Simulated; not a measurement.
**Pt(111) / 2 layers Re(0001) / Pt(111): conductance against the length of the lead**

A convergence study of Pt(111) / 2 layers Re(0001) / Pt(111) over the length of the lead.

Main program and level: unnamed code; plane-wave DFT, PBE, PAW files; ballistic transport by layer matching (Landauer), zero bias.

## Step 1: Set-up

The cell holds 9 atoms: 7 Pt and 2 Re. Its edges and angles: a = 2.773 Å, b = 2.773 Å, c = 20.268 Å, α = 90.0°, β = 90.0°, γ = 120.0°. It derives from Pt and Re. Regions: lead, 7 atoms (7 Pt); films, 2 atoms (2 Re). The structure is stacked along c, and the current runs across the ab planes.

## Step 2: Rung 2

This rung of a ladder sets the length of the lead to 7 layers, coarser than advised. Energies from -0.27 to 0.27 eV in steps of 0.036 eV cover the slope of the Fermi function at 300 K, so the program can form a conductance.

Contents of input.yaml:

```yaml
crystal:
  lattice:
    - [2.7731313745, 0.0, 0.0]
    - [-1.3865656872, 2.4016022183, 0.0]
    - [0.0, 0.0, 20.2684053048]
  atoms:
    - { symbol: Pt, position: [0.0, 0.0, 0.0558566955] }
    - { symbol: Pt, position: [0.3333333333, 0.6666666667, 0.1675700864] }
    - { symbol: Pt, position: [0.6666666667, 0.3333333333, 0.2792834774] }
    - { symbol: Re, position: [0.0, 0.0, 0.3896417387] }
    - { symbol: Re, position: [0.3333333333, 0.6666666667, 0.4986448704] }
    - { symbol: Pt, position: [0.6666666667, 0.3333333333, 0.6090031317] }
    - { symbol: Pt, position: [0.0, 0.0, 0.7207165226] }
    - { symbol: Pt, position: [0.3333333333, 0.6666666667, 0.8324299136] }
    - { symbol: Pt, position: [0.6666666667, 0.3333333333, 0.9441433045] }
kpoints:
  mp_grid: { grid: [13, 13, 2] }
hamiltonian:
  xc: pbe
scf:
  occupations: { method: fermi_dirac, width: 0.1 }
output:
  transmission:
    leads: [[0, 1]]
    kmesh: [20, 20]
    e_range: [-0.27, 0.27]
    de: 0.036
```

The run is started by

```bash
$ dft run input.yaml --threads 4 --pin off --max-ram 8192MiB --backend cpu --events-out ev --progress --plain --runs-dir out
```

Numbers of over 12 decimals in the logs are rounded to 6 here.

The log of the run:

```text
Engine: dft, aarch64-unknown-linux-gnu
Pseudopotentials: kind: paw
Pseudopotential: Pt, paw, valence charge 18, recommended cutoff 420 eV (normal), Pt.paw
Pseudopotential: Re, paw, valence charge 15, recommended cutoff 420 eV (normal), Re.paw
Functional definition: PBE
  parameter kappa = 0.804
  parameter beta = 0.066725
  exchange = pbe_x(kappa = kappa, mu = beta*pi^2/3)
  correlation = pbe_c(beta = beta)
Crystal: 9 atoms, lattice volume = 134.987 Å³
Basis set: ecut = 420 eV, 2647 PW (Γ)
Bands: 94, of which v1, the nominal top of the filled ones, is band 78 counted from 1 (77 counted from 0)
Symmetry: 12 space group operations
Space group: P-3m1 (ITA 164), of the structure as read, at distance tolerance 5.1e-5 Å
k-points: 42 of 338
Non-local potential: Pt, projectors of the file, l = 0: 3, l = 1: 2, l = 2: 2, l = 3: 1
Non-local potential: Re, projectors of the file, l = 0: 3, l = 1: 2, l = 2: 2, l = 3: 1
PAW form: soft (Blöchl's): semilocal exchange-correlation on the pseudo side does not see the compensation charge
PAW one-centre angular grid: Pt, 590 points (default); XC on 64 Gauss nodes
PAW one-centre angular grid: Re, 590 points (default); XC on 64 Gauss nodes
Initial density: superposition of atomic densities (neutral atoms: chi_scale 0, normalization atom), corrected by the library's trained network
Initial wavefunctions: pseudopotential atomic-orbital guess
Functional: x = pbe(κ = 0.804, μ = 0.219515), c = pbe(β = 0.066725)
SCF iter   1: F=—  HF=-109397.611968 eV  |F-HF|=—  |Δ(HF+E_count)|=         —  Δρ=1.21e-2  dr2=2.13e0  ethr=1.77e-3  ⟨swp⟩=5.5  Hψ=13264  notcnv=0  defer=85
preconditioner: auto → Kerker (q_TF=auto, 2.795 Å⁻¹)  [metal: Δε(μ)=0.003 eV  Ē_g=7.646 eV  σ=0.100 eV  W_gap=0.01  n_scr=60 (ndim 8)  ℏωp=29.3 eV  f_vac=0.000  D(μ)=12.91/eV (n_scr^D=152)]
SCF iter   2: F=—  HF=-109397.583519 eV  |F-HF|=—  |Δ(HF+E_count)|=   2.84e-2  Δρ=6.62e-3  dr2=8.07e-1  ethr=1.36e-3  ⟨swp⟩=1.2  Hψ=4588  notcnv=0  defer=77
SCF iter   3: F=—  HF=-109397.565920 eV  |F-HF|=—  |Δ(HF+E_count)|=   1.76e-2  Δρ=1.06e-3  dr2=1.06e-2  ethr=5.17e-4  ⟨swp⟩=1.0  Hψ=3786  notcnv=0  defer=79
SCF iter   4: F=—  HF=-109397.565324 eV  |F-HF|=—  |Δ(HF+E_count)|=   5.96e-4  Δρ=4.26e-4  dr2=3.22e-3  ethr=6.82e-6  ⟨swp⟩=1.0  Hψ=3786  notcnv=0  defer=79
SCF iter   5: F=—  HF=-109397.565135 eV  |F-HF|=—  |Δ(HF+E_count)|=   1.89e-4  Δρ=1.28e-4  dr2=7.73e-4  ethr=2.06e-6  ⟨swp⟩=1.0  Hψ=3786  notcnv=0  defer=79
SCF iter   6: F=—  HF=-109397.565127 eV  |F-HF|=—  |Δ(HF+E_count)|=   7.60e-6  Δρ=3.98e-5  dr2=1.13e-4  ethr=4.96e-7  ⟨swp⟩=1.0  Hψ=3786  notcnv=0  defer=79
SCF iter   7: F=—  HF=-109397.565129 eV  |F-HF|=—  |Δ(HF+E_count)|=   1.62e-6  Δρ=9.88e-6  dr2=3.11e-6  ethr=7.21e-8  ⟨swp⟩=1.0  Hψ=3786  notcnv=0  defer=79
SCF iter   8: F=—  HF=-109397.565137 eV  |F-HF|=—  |Δ(HF+E_count)|=   8.33e-6  Δρ=2.68e-6  dr2=7.96e-8  ethr=6.41e-11  ⟨swp⟩=6.5  Hψ=10252  notcnv=0
SCF iter   9: F=-109397.565137 eV  HF=-109397.565137 eV  |F-HF|=6.11e-10  |Δ(HF+E_count)|=   1.66e-9  Δρ=5.66e-7  dr2=9.12e-10  ethr=5.10e-11  ⟨swp⟩=1.0  Hψ=7904  notcnv=0
SCF 1 converged in 9 iterations: F = -109397.565137 eV  dr2 = 9.12e-10
  greatest PAW one-centre occupation: 1.000 electrons in one spin orbital (limit 2), on the Pt atom at site 5 (counted from 0), in its partial waves of l = 0
transmission: 164 of 1628 steps passed
transmission: 327 of 1628 steps passed
[...]
transmission: 1628 of 1628 steps passed
SCF converged after 9 iterations
Free energy (F): -109397.565137 eV
Harris-Foulkes:  -109397.565137 eV  (|F-HF|=6.11e-10)
Internal energy: -109397.160169 eV  (E = F + TS)
E sigma→0 (E₀):  -109397.362653 eV
Entropy (-TS):   -0.404968 eV (-44.996 meV/atom)
Fermi energy:    23.653936 eV
--- Per-component energies (eV) ---
  E_band       = -1038.834870
  E_kinetic    = 5550.534426
  E_local      = -12550.889986  (includes V_loc(G=0)·N_el)
  E_nonlocal   = 1495.203657
  E_hartree    = 4752.339193
  E_xc         = -2643.366345
  E_vxc        = -2732.188239  (∫ρ·V_xc dr)
  E_paw        = -83495.962514  (= ΣΔE_a)
  E_vpaw       = -2306.172883  (= ΣTr[D̂ρ^β])
  E_aug_tail   = 0.001241  (compensation charges beyond the density's cutoff)
  E_ewald      = -22505.019842
  E_smearing   = -0.404968  (= −TS)
  E_closure    = 0.000000  (closes the sum)
  Σ components = -109397.565137   (vs F -109397.565137, Δ=0.00e0)
--- Band table (eV; the first three rows and the last of 42) ---
  k-point 0: bands = [... 74 lower, 22.2577, 22.2577, 22.3553, 22.3553, 22.7240, 22.8980, 22.9253, 22.9253, ... 12 higher]
  k-point 1: bands = [... 74 lower, 21.9889, 22.2187, 22.2187, 22.5877, 22.5877, 22.6290, 22.6290, 23.2330, ... 12 higher]
  k-point 2: bands = [... 74 lower, 22.0561, 22.1411, 22.2751, 22.3001, 22.6039, 22.6415, 22.7775, 23.1599, ... 12 higher]
  k-point 41: bands = [... 74 lower, 23.4460, 23.5771, 23.6097, 23.6576, 24.4376, 25.8333, 26.3439, 27.3637, ... 12 higher]
--- Transmission ---
  basis      : 61 plane waves across, 37 finite elements along
  points     : 44, standing for a mesh of 20 x 20
  filling    : by the input's occupations and mesh, since the crystals that have channels conduct as metals do. If one of these is a semiconductor, that mesh has misplaced its level
  energies   : 16 from -0.270000 to 0.270000 eV about the Fermi level, 0.036000 eV apart; the leads are filled to 0.000000 eV, and channels, transmission and decay are at 0.018000 eV
  crystal 0  : Pt1, at the sites [0, 1], period 2.2643 Å, over 15.85 Å; its Hamiltonian steps by up to 3.5 meV
    offset         : up to 0.0000 Å between an atom of the period and one for which it stands
    filled         : 3.9 meV under the level at which it is neutral
    channels       : 1.722500e0 a spin
    conductance    : 2.0256e15 S/m² at 300 K; may be off by some 0.0 % by where its bands' edges are placed, 5.6 % from the k-mesh, 0.6 % from the distance to neutral
    slowest decay  : 0.1260 /Å at (0.3500, 0.3000)
  junction   : crystal 0 to crystal 0, -0.70 to 17.31 Å
    transmission   : 6.807175e-1 a spin
    conductance    : 8.1987e14 S/m² at 300 K (8.4859e14 on every other point, 8.0781e14 on every other energy)
    error estimate : 1.5 % from the energy spacing and 1.0 % from band edges of the leads and from resonances (wavevectors taken as independent; lower de), 8.9 % from the k-mesh, 3.1 % from the steps of its leads' Hamiltonians or their offsets (lay more layers), 0.4 % from the distance to neutral
    resistance     : 7.2700e-4 Ω µm² beyond half of each lead's own
```

Wall time 29 s (4 threads of Arm Neoverse V2, shared host); peak memory 0.76 GiB.

Reading the cycles: dr2 is the Hartree energy of the density residual (eV), the measure of convergence; HF is the Harris–Foulkes estimate of the energy, which meets the free energy F at convergence.

The run finished; it serves as a test, and its numbers are not taken as the result.

## Step 3: Rung 3

This rung of a ladder sets the length of the lead to 10 layers.

System of this step: Pt(111) / 2 layers Re(0001) / Pt(111). The cell holds 12 atoms: 10 Pt and 2 Re. Its edges and angles: a = 2.773 Å, b = 2.773 Å, c = 27.061 Å, α = 90.0°, β = 90.0°, γ = 120.0°. It derives from Pt and Re. Regions: lead, 10 atoms (10 Pt); films, 2 atoms (2 Re). The structure is stacked along c, and the current runs across the ab planes.

Contents of input.yaml:

```yaml
crystal:
  lattice:
    - [2.7731313745, 0.0, 0.0]
    - [-1.3865656872, 2.4016022183, 0.0]
    - [0.0, 0.0, 27.061162162]
  atoms:
    - { symbol: Pt, position: [0.0, 0.0, 0.0418358286] }
    - { symbol: Pt, position: [0.3333333333, 0.6666666667, 0.1255074859] }
    - { symbol: Pt, position: [0.6666666667, 0.3333333333, 0.2091791432] }
    - { symbol: Pt, position: [0.0, 0.0, 0.2928508004] }
    - { symbol: Re, position: [0.3333333333, 0.6666666667, 0.3755074859] }
    - { symbol: Re, position: [0.6666666667, 0.3333333333, 0.4571491996] }
    - { symbol: Pt, position: [0.0, 0.0, 0.539805885] }
    - { symbol: Pt, position: [0.3333333333, 0.6666666667, 0.6234775423] }
    - { symbol: Pt, position: [0.6666666667, 0.3333333333, 0.7071491996] }
    - { symbol: Pt, position: [0.0, 0.0, 0.7908208568] }
    - { symbol: Pt, position: [0.3333333333, 0.6666666667, 0.8744925141] }
    - { symbol: Pt, position: [0.6666666667, 0.3333333333, 0.9581641714] }
kpoints:
  mp_grid: { grid: [13, 13, 1] }
hamiltonian:
  xc: pbe
scf:
  occupations: { method: fermi_dirac, width: 0.1 }
output:
  transmission:
    leads: [[0, 1]]
    kmesh: [20, 20]
    e_range: [-0.27, 0.27]
    de: 0.036
```

The log of the run:

```text
[...]
Crystal: 12 atoms, lattice volume = 180.226 Å³
Basis set: ecut = 420 eV, 3547 PW (Γ)
Bands: 126, of which v1, the nominal top of the filled ones, is band 105 counted from 1 (104 counted from 0)
Symmetry: 12 space group operations
[...]
k-points: 21 of 169
[...]
SCF iter   1: F=—  HF=-146966.673441 eV  |F-HF|=—  |Δ(HF+E_count)|=         —  Δρ=1.05e-2  dr2=3.39e0  ethr=1.77e-3  ⟨swp⟩=5.4  Hψ=8643  notcnv=0  defer=82
[...]
SCF iter   9: F=-146966.628633 eV  HF=-146966.628633 eV  |F-HF|=1.14e-8  |Δ(HF+E_count)|=  5.53e-10  Δρ=7.00e-7  dr2=1.19e-8  ethr=4.76e-11  ⟨swp⟩=7.3  Hψ=6022  notcnv=0
SCF 1 converged in 9 iterations: F = -146966.628633 eV  dr2 = 1.19e-8
[...]
transmission: 222 of 2200 steps passed
transmission: 440 of 2200 steps passed
[...]
transmission: 2200 of 2200 steps passed
SCF converged after 9 iterations
Free energy (F): -146966.628633 eV
[...]
Internal energy: -146966.043007 eV  (E = F + TS)
E sigma→0 (E₀):  -146966.335820 eV
Entropy (-TS):   -0.585625 eV (-48.802 meV/atom)
Fermi energy:    23.588312 eV
[...]
--- Band table (eV; the first three rows and the last of 21) ---
  k-point 0: bands = [... 101 lower, 22.1472, 22.2220, 22.3191, 22.3191, 22.3385, 22.3385, 22.8437, 22.8437, ... 17 higher]
  k-point 1: bands = [... 101 lower, 22.1304, 22.1334, 22.2168, 22.3248, 22.3257, 22.6098, 22.6775, 22.7526, ... 17 higher]
  k-point 2: bands = [... 101 lower, 22.0741, 22.2756, 22.4191, 22.4474, 22.4836, 22.7199, 22.9937, 23.1303, ... 17 higher]
  k-point 20: bands = [... 101 lower, 23.4721, 23.5427, 23.5681, 23.6111, 24.3743, 25.7705, 26.2809, 27.2349, ... 17 higher]
--- Transmission ---
  basis      : 61 plane waves across, 50 finite elements along
  points     : 44, standing for a mesh of 20 x 20
[...]
filled         : 3.7 meV over the level at which it is neutral
    channels       : 1.722500e0 a spin
[...]
slowest decay  : 0.1329 /Å at (0.3500, 0.3000)
  junction   : crystal 0 to crystal 0, -1.57 to 23.23 Å
    transmission   : 6.908668e-1 a spin
[...]
resistance     : 7.2765e-4 Ω µm² beyond half of each lead's own
```

Elapsed: 33 s, on 4 threads; peak memory 0.89 GiB.

This step gave:

```yaml
free_energy: -146966.6286 eV
energy_at_zero_smearing: -146966.3358 eV
fermi_energy: 23.59 eV
cell_area: 6.660 Å²
step_of_the_lead_s_potential: 3.6 meV
ballistic_conductance_of_the_lead: 2.00e15 S/m²
estimated_errors_of_the_lead_s_conductance: 0, 5.8, 0.5 % (band edges, k-mesh, distance from neutral)
lead_conductance_per_cell: 1.716 G₀
conductance_of_the_junction: 8.14e14 S/m²
junction_conductance_per_cell: 0.7001 G₀
estimated_errors_of_the_junction_s_conductance: 0.9, 0.8, 9.1, 2.9, 0.3 % (energy step, band edges, k-mesh, leads' steps, distance from neutral)
area_resistance_that_the_stack_adds_contact_term_taken_off_spin_by_spin: 0.7277 fΩ m²
```

Per spin. The transmission, zone mean by energy, zero at the Fermi level:

```
energy (eV)  transmission, zone mean
     -0.270                    0.817
     -0.234                    0.805
     -0.198                    0.794
     -0.162                    0.787
     -0.126                    0.767
     -0.090                    0.753
     -0.054                    0.696
     -0.018                    0.736
      0.018                    0.691
      0.054                    0.664
      0.090                    0.656
      0.126                    0.633
      0.162                    0.590
      0.198                    0.535
      0.234                    0.518
      0.270                    0.499
```

The lead's potential steps by 3.6 meV from period to period, small in itself. The program estimates the junction's conductance to 9.1 % from the k-mesh, 0.3 % from the leads' distance from neutral and 2.9 % from their steps.

## Step 4: Rung 4

This rung of a ladder sets the length of the lead to 13 layers.

System of this step: Pt(111) / 2 layers Re(0001) / Pt(111). The cell holds 15 atoms: 13 Pt and 2 Re. Cell: a = 2.773 Å, b = 2.773 Å, c = 33.854 Å, α = 90.0°, β = 90.0°, γ = 120.0°. It derives from Pt and Re. Regions: lead, 13 atoms (13 Pt); films, 2 atoms (2 Re). The structure is stacked along c, and the current runs across the ab planes.

Contents of input.yaml:

```yaml
crystal:
  lattice:
    - [2.7731313745, 0.0, 0.0]
    - [-1.3865656872, 2.4016022183, 0.0]
    - [0.0, 0.0, 33.8539190191]
  atoms:
    - { symbol: Pt, position: [0.0, 0.0, 0.0334415092] }
    - { symbol: Pt, position: [0.3333333333, 0.6666666667, 0.1003245275] }
    - { symbol: Pt, position: [0.6666666667, 0.3333333333, 0.1672075458] }
    - { symbol: Pt, position: [0.0, 0.0, 0.2340905641] }
    - { symbol: Pt, position: [0.3333333333, 0.6666666667, 0.3009735824] }
    - { symbol: Pt, position: [0.6666666667, 0.3333333333, 0.3678566007] }
    - { symbol: Re, position: [0.0, 0.0, 0.4339283004] }
    - { symbol: Re, position: [0.3333333333, 0.6666666667, 0.4991886813] }
    - { symbol: Pt, position: [0.6666666667, 0.3333333333, 0.565260381] }
    - { symbol: Pt, position: [0.0, 0.0, 0.6321433993] }
    - { symbol: Pt, position: [0.3333333333, 0.6666666667, 0.6990264176] }
    - { symbol: Pt, position: [0.6666666667, 0.3333333333, 0.7659094359] }
    - { symbol: Pt, position: [0.0, 0.0, 0.8327924542] }
    - { symbol: Pt, position: [0.3333333333, 0.6666666667, 0.8996754725] }
    - { symbol: Pt, position: [0.6666666667, 0.3333333333, 0.9665584908] }
kpoints:
  mp_grid: { grid: [13, 13, 1] }
hamiltonian:
  xc: pbe
scf:
  occupations: { method: fermi_dirac, width: 0.1 }
output:
  transmission:
    leads: [[0, 1]]
    kmesh: [20, 20]
    e_range: [-0.27, 0.27]
    de: 0.036
```

The log of the run:

```text
[...]
Crystal: 15 atoms, lattice volume = 225.466 Å³
Basis set: ecut = 420 eV, 4433 PW (Γ)
Bands: 159, of which v1, the nominal top of the filled ones, is band 132 counted from 1 (131 counted from 0)
Symmetry: 12 space group operations
[...]
k-points: 21 of 169
[...]
--- Transmission ---
  basis      : 61 plane waves across, 62 finite elements along
  points     : 44, standing for a mesh of 20 x 20
[...]
filled         : 7.4 meV over the level at which it is neutral
    channels       : 1.662500e0 a spin
[...]
slowest decay  : 0.1360 /Å at (0.3500, 0.3000)
  junction   : crystal 0 to crystal 0, -0.70 to 30.89 Å
    transmission   : 6.904980e-1 a spin
[...]
resistance     : 7.2682e-4 Ω µm² beyond half of each lead's own
[key lines of the parts left out:]
SCF converged after 9 iterations
Free energy (F): -184535.715057 eV
Fermi energy:    23.554527 eV
```

Run time: 41 s. Hardware: 4 threads; peak memory 1.2 GiB; 2.4 min of CPU time.

Numbers from this step:

| Quantity | Value |
| --- | --- |
| free energy | -184535.7151 eV |
| energy at zero smearing | -184535.3462 eV |
| Fermi energy | 23.55 eV |
| step of the lead's potential | 0.9 meV |
| ballistic conductance of the lead | 1.98e15 S/m² |
| estimated errors of the lead's conductance | 0, 5.9, 1.1 % (band edges, k-mesh, distance from neutral) |
| lead conductance per cell | 1.705 G₀ |
| conductance of the junction | 8.12e14 S/m² |
| junction conductance per cell | 0.6980 G₀ |
| estimated errors of the junction's conductance | 1.5, 0.8, 9.2, 0.7, 0.5 % (energy step, band edges, k-mesh, leads' steps, distance from neutral) |
| area resistance that the stack adds (contact term taken off, spin by spin) | 0.7268 fΩ m² |

The conductance of the junction is 8.1e14 S/m², 0.30 % under the 8.1e14 S/m² of the last finished run, within the error estimates, leads' steps apart, of 9.1 and 9.2 %.

(Continued in part 2 of 2.)

[Logs are printed without paths, hosts, clocks, repeated set-up lines and the standing remarks that a program may print on its own settings, such as how far it seeks lower states.]

[Hosts, paths, dates, database ids (printed as entryN), source tags and the programs' standing remarks are cut or masked in the printed files.]
